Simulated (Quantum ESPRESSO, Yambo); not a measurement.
# A GW chain in Yambo: InS (GaSe-type monolayer), part 3 of 3

Wanted: ground state, empty states, screening and self-energy for InS (GaSe-type monolayer).

Quantum ESPRESSO 7.5 and Yambo 5.3.0; PBE and many-body steps on it, plane waves. Known limits of the many-body steps: not at the basis limit; no spin-orbit coupling.

So far. Step 3 (Bands along the symmetry lines): The gap is 1.646 eV, +0.002 eV from the run before at this level. Step 4 (Empty states on the mesh, 6×6×1 mesh, 98 bands): On this mesh the gap is 1.645 eV.

### 6. Screening and self-energy, 6×6×1 mesh, 98 bands, screening to 88.4 eV

Now the one-shot GW correction: screening in the RPA, then the self-energy of the levels asked for.

This step: G0W0 on PBE, plane waves, norm-conserving pseudopotentials.

The input, gw1.in:

```
HF_and_locXC
gw0
dyson
ppa
em1d
rim_cut
rim_w
RandQpts= 3000000
RandGvec= 100 RL
CUTGeo= "slab z"
RandGvecW= 9 RL
EXXRLvcs= 80 Ry
VXCRLvcs= 320 Ry
Chimod= "HARTREE"
% BndsRnXp
 1 | 98 |
%
NGsBlkXp= 6.5 Ry
% LongDrXp
 1 | 1 | 0 |
%
% GbndRnge
 1 | 98 |
%
DysSolver= "n"
ExtendOut
PPAPntXp= 27.21138 eV
% QPkrange
 2 | 2 | 26 | 29 |
 1 | 1 | 26 | 29 |
%
```

Run with:

```sh
> OMP_NUM_THREADS=2 mpirun -n 4 yambo -F gw1.in -J gw1 -C gw1 > gw1.log
```

The log of the run:

```text
 Yambo, version 5.3.0

 [02] CORE Variables Setup
 =========================

  [... cell, symmetries and grids as in the set-up ...]

  [02.05] Energies & Occupations
  ==============================

  [X] === General ===
  [X] Electronic Temperature                        :  0.000000  0.000000 [eV K]
  [X] Bosonic    Temperature                        :  0.000000  0.000000 [eV K]
  [X] Finite Temperature mode                       : no
  [X] El. density                                   :  0.21304E+24 [cm-3]
  [X] Fermi Level                                   : -0.764621 [eV]

  [X] === Gaps and Widths ===
  [X] Conduction Band Min                           :  1.644862 [eV]
  [X] Valence Band Max                              :  0.000000 [eV]
  [X] Filled Bands                                  :  27
  [X] Empty Bands                                   :   28   98
  [X] Direct Gap                                    :  1.727935 [eV]
  [X] Direct Gap localized at k                     :  1
  [X] Indirect Gap                                  :  1.644862 [eV]
  [X] Indirect Gap between kpts                     :  2  1
  [X] Last valence band width                       :  0.898428 [eV]
  [X] 1st conduction band width                     :  1.449675 [eV]

 [03] Transferred momenta grid and indexing
 ==========================================

 IBZ Q-points                                      :   7
 BZ  Q-points                                      :   36

 K/Q-points units:
 rlu = crystal or reduced units; cc = cartesian coordinates; iku = interal k-units

 Q [1]          [rlu]:  0.000000  0.000000  0.000000
 Q [2]          [rlu]:  0.14337E-17  0.16667       0.0000
 Q [3]          [rlu]:  0.28675E-17  0.33333       0.0000
 Q [4]          [rlu]: -0.43012E-17 -0.50000       0.0000
 Q [5]          [rlu]:  0.166667  0.166667  0.000000
 Q [6]          [rlu]:  0.166667  0.333333  0.000000
 Q [7]          [rlu]:  0.333333  0.333333  0.000000

 [04] Coloumb potential Random Integration (RIM)
 ===============================================

 Performing RIM of v_slab

  [04.01] RIM initialization
  ==========================

  * Diagonal components only detected *

  8 x (sBL volume)        :  0.032226 [a.u.]
  sBZ random points       :  3000000
  Points outside the sBZ  :  24000829
  RL volume               :  0.145015 [a.u.]
  Integrated volume       :  0.145010 [a.u.]

  [04.02] RIM integrals
  =====================

  Gamma point sphere radius             :  0.038281 [a.u.]
  Points outside the sphere             :  2398884
  [Int_sBZ(q=0) 1/q^2]*(Vol_sBZ)^(-1/3) =:  7.601719
                                 should be <:  7.795600

  Summary of Coulomb integrals for non-metallic bands |Q|[au] RIM/Bare

  Q [1] 0.100000E-4 0.975129 * Q [2] 0.163033 1.057926
  Q [5] 0.282382 1.039054 * Q [3] 0.326067 1.031867
  Q [6] 0.431346 1.019679 * Q [4] 0.489100 1.015532
  Q [7] 0.564764 1.011618
  Non-periodic chartesian directions : none
  Optical renormalization            :  35.90480 [au]
  Polarizability dimension           : length

 [05] Coloumb potential CutOffslab
 =================================

 Cut directionsZ
 Slab Cutoff:Z
 Symmetry test passed : yes

 [06] Dipoles
 ============

  [06.01] Setup: observables and procedures
  =========================================

  [WARNING] [x,Vnl] slows the Dipoles computation. To neglect it rename the ns.kb_pp file

 [07] Dynamic Dielectric Matrix (PPA)
 ====================================

 [WR./gw1//ndb.pp]---------------------------------------------------------------
  Brillouin Zone Q/K grids (IBZ/BZ)                :    7   36    7   36
  RL vectors                                       :  24793 [WF]
  Coulomb cutoff potential                         : slab z
  Electronic Temperature                           :  0.000000 [K]
  Bosonic    Temperature                           :  0.000000 [K]
  PPA    diel. fun.  energies                      : Perdew, Burke & Ernzerhof(X)+Perdew, Burke & Ernzerhof(C)
  wavefunctions                                    : Perdew, Burke & Ernzerhof(X)+Perdew, Burke & Ernzerhof(C)
  Global Gauge                                     : length
  X matrix size                                    :   407
  X band range                                     :    1   98
  X e/h energy range                               : -1.000000 -1.000000 [eV]
  X Time ordering                                  : R
  X Hxc Kernel                                     : HARTREE
  X Drude frequency                                :  0.000000  0.000000
  X poles                                          :  100.0000 [o/o]
  RL vectors in the sum                            :  24793
  [r,Vnl] included                                 : yes
  Field direction                                  :  0.707107E-5  0.707107E-5   0.00000
  BZ energy Double Grid                            : no
  BZ energy DbGd points                            : 0
  BZ Q point size factor                           : -1.000000
  X Optical Averaged directions                    : none

 [08] Local Exchange-Correlation + Non-Local Fock
 ================================================

 [VXC] Plane waves :  165385
 [EXS] Plane waves :  20671

 QP @ state[ 1 ] K range:  1  2
 QP @ state[ 1 ] b range:  26  29

 [xc] Functional : Perdew, Burke & Ernzerhof(X)+Perdew, Burke & Ernzerhof(C)
 [xc] LIBXC used to calculate xc functional
  PP Number of Atomic Species                      :  2
  NLCC RL compoments                               :  165385
  PP Number of Atomic Species                      :  2
  NLCC RL compoments                               :  165385

 [xc] E_xc :  -37.45048 [Ha]
      E_xc :  -74.90095 [Ry]

  Local XC kind (lXC) : Perdew, Burke & Ernzerhof(X)+Perdew, Burke & Ernzerhof(C)
  Non-Local XC kind (nlXC) : Hartree-Fock

  Corrections @ K [1] :  [eV]
 <26|nlXC|26> = -16.45874  0.52477E-17 <26|lXC|26> = -13.70676 -0.18882E-15
 <27|nlXC|27> = -14.29013  0.48605E-17 <27|lXC|27> = -11.98200 -0.90158E-28
 <28|nlXC|28> = -8.188403  0.47675E-17 <28|lXC|28> = -11.59680 -0.23602E-16
 <29|nlXC|29> = -6.613839 -0.68912E-18 <29|lXC|29> = -10.67723 -0.10935E-27

  Corrections @ K [2] :  [eV]
 <26|nlXC|26> = -16.35768 -0.55020E-17 <26|lXC|26> = -13.51151  0.24538E-31
 <27|nlXC|27> = -14.48575  0.89111E-17 <27|lXC|27> = -12.20205  0.18882E-15
 <28|nlXC|28> = -8.685799 -0.34361E-17 <28|lXC|28> = -12.40605  0.67283E-30
 <29|nlXC|29> = -6.408780 -0.87823E-18 <29|lXC|29> = -10.64318 -0.14161E-15

 [09] Dyson equation: Newton solver
 ==================================

  [09.01] RIM-W interpolation
  ===========================

  [WARNING] RIM-W works only for 2D semiconductors with slab cutoff
  Found compatible q grid: 2D
  q_min[ 1 ]:  0.16667      0.16274E-12   0.0000     [rlu]
   0.166667  0.083333  0.000000 [iku]
  q_min[ 2 ]:  0.14337E-17  0.16667       0.0000     [rlu]
  -0.14710E-10  0.16667       0.0000     [iku]
  G-vectors :   9
  G-vectors loaded:   63
  Number of interpolated frequencies:  2

  Evaluating coefficients q = 0
  Evaluating coefficients q = 0

  [09.02] RIM-W integrals
  =======================

  8 x (sBL volume)        :  0.032226 [a.u.]
  sBZ random points       :  3000000
  Points outside the sBZ  :  24000829
  RL volume               :  0.145015 [a.u.]
  Integrated volume       :  0.145010 [a.u.]

  [09.03] RIM integrals
  =====================

  Comparison between head Wc = W - v averages: < Wc > [au] RIM-W/RIM

   < -Wc [Q = 1] > 0.256682E-1 0.263188E-4 * < -Wc [Q = 2] > 0.004162 0.003996
   < -Wc [Q = 3] > 0.771166E-3 0.757656E-3 * < -Wc [Q = 4] > 0.268797E-3 0.266131E-3
   < -Wc [Q = 5] > 0.001114 0.001091 * < -Wc [Q = 6] > 0.379758E-3 0.376336E-3
   < -Wc [Q = 7] > 0.185929E-3 0.185082E-3

  Comparison between head Wc = W - v averages: < Wc > [au] RIM-W/RIM

   < -Wc [G = 1,G`=0] > 0.256682E-1 0.263188E-4 * < -Wc [G = 2,G`=0] >-0.001913 0.000000
   < -Wc [G = 3,G`=0] >-0.001913 0.000000 * < -Wc [G = 4,G`=0] >-0.536471E-4  0.00000
   < -Wc [G = 5,G`=0] >-0.536471E-4  0.00000 * < -Wc [G = 6,G`=0] > 0.183096E-3  0.00000
   < -Wc [G = 7,G`=0] > 0.183096E-3  0.00000 * < -Wc [G = 8,G`=0] >-0.223174E-4  0.00000
   < -Wc [G = 9,G`=0] >-0.223174E-4  0.00000

 [10] G0W0 (W PPA)
 =================

 [  GW  ] Bands range     :    1   98
 [GW/PPA] G damping       :  0.100000 [eV]

 QP @ state[ 1 ] K range:  1  2
 QP @ state[ 1 ] b range:  26  29

  Sc/G bands                                       :    1   98
  Sc/G damping                                     :  0.100000 ev
  Sc bands terminator                              : no
  Sx RL components                                 :  20671

  QP @ state[ 1 ] K range                          :  1  2
  QP @ state[ 1 ] b range                          :  26  29
  GF energies kind                                 : Perdew, Burke & Ernzerhof(X)+Perdew, Burke & Ernzerhof(C)
  GF WF`s kind                                     : Perdew, Burke & Ernzerhof(X)+Perdew, Burke & Ernzerhof(C)
  Xs energies kind                                 : Perdew, Burke & Ernzerhof(X)+Perdew, Burke & Ernzerhof(C)
  Xs WF`s kind                                     : Perdew, Burke & Ernzerhof(X)+Perdew, Burke & Ernzerhof(C)

 [14] Game Over & Game summary
```

Numbers from this step:

* G0W0 gap on the points computed: 3.251 eV
* starting gap on the mesh: 1.645 eV
* k of the valence top: 0, 0.1667, 0
* k of the conduction bottom: 0, 0, 0
* least direct G0W0 gap on the computed points: 3.356 eV
* Z at the valence top: 0.7709
* Z at the conduction bottom: 0.7906

The gap on the mesh goes from 1.64 eV to 3.25 eV, a correction of +1.61 eV.

Limits: finite bands, cutoff and mesh; no spin-orbit coupling. v1 is the top filled band, c1 the lowest empty one. Levels before and after the correction, in eV, zero at the valence-band top of each column:

|  | conduction bottom | valence top |
| --- | --- | --- |
| Kohn-Sham | 1.64 | 0.00 |
| G0W0 | 3.25 | 0.00 |

|  | level | energy (eV) |
| --- | --- | --- |
| Kohn-Sham | Γ v2 | -0.779 |
| Kohn-Sham | Γ v1 | -0.083 |
| Kohn-Sham | Γ c1 | 1.645 |
| Kohn-Sham | Γ c2 | 3.076 |
| Kohn-Sham | (0 0.167 0) v2 | -1.025 |
| Kohn-Sham | (0 0.167 0) v1 | 0.000 |
| Kohn-Sham | (0 0.167 0) c1 | 2.497 |
| Kohn-Sham | (0 0.167 0) c2 | 3.764 |
| G0W0 | Γ v2 | -0.679 |
| G0W0 | Γ v1 | -0.105 |
| G0W0 | Γ c1 | 3.251 |
| G0W0 | Γ c2 | 4.705 |
| G0W0 | (0 0.167 0) v2 | -0.957 |
| G0W0 | (0 0.167 0) v1 | 0.000 |
| G0W0 | (0 0.167 0) c1 | 4.245 |
| G0W0 | (0 0.167 0) c2 | 5.415 |

### 7. Where the time went

Times are wall times on the hardware named with each run, good to a factor of about two.

| step | time | memory (GiB) |
| --- | --- | --- |
| ground state | 38 s | 1.5 |
| bands along the symmetry lines | 20 s | 1.3 |
| empty states on the mesh | 23 s | 1.2 |

### 8. What came out

- PBE gap: 1.64 eV, indirect
- G0W0 gap on the mesh: 3.25 eV
- GW settings: 6×6×1 mesh, 98 bands, screening to 88.4 eV, Godby-Needs plasmon pole
- known limits: not at the basis limit; no spin-orbit coupling

In words: G0W0 moves the gap on the mesh from 1.64 eV to 3.25 eV (+1.61 eV), with Z of 0.77 and 0.79 at the edges. Only 2 of the mesh's irreducible points were corrected, so a valley elsewhere could overtake. The dearest step here is «screening and self-energy». Bands and cutoff are finite, so the gap is not at the basis limit. The miss can reach some tenths of an eV and take either sign; the mesh is an error of its own. In the G0W0 run levels were corrected at 2 k points alone, so a gap called «on the mesh» is the least over those, and an edge elsewhere would be missed. The many-body steps are scalar-relativistic: spin-orbit coupling is not in them.

[Paths, hosts, dates, memory and timing lines, banners, echoed tables and standing remarks are left out of the program output.]

[Logs are printed without paths, hosts, clocks, repeated set-up lines and the standing remarks that a program may print on its own settings, such as how far it seeks lower states.]

[Runs of the session that timed out or met a known fault of the program may be left out.]

[Hosts, paths, dates, database ids (printed as entryN), source tags and the programs' standing remarks are cut or masked in the printed files.]
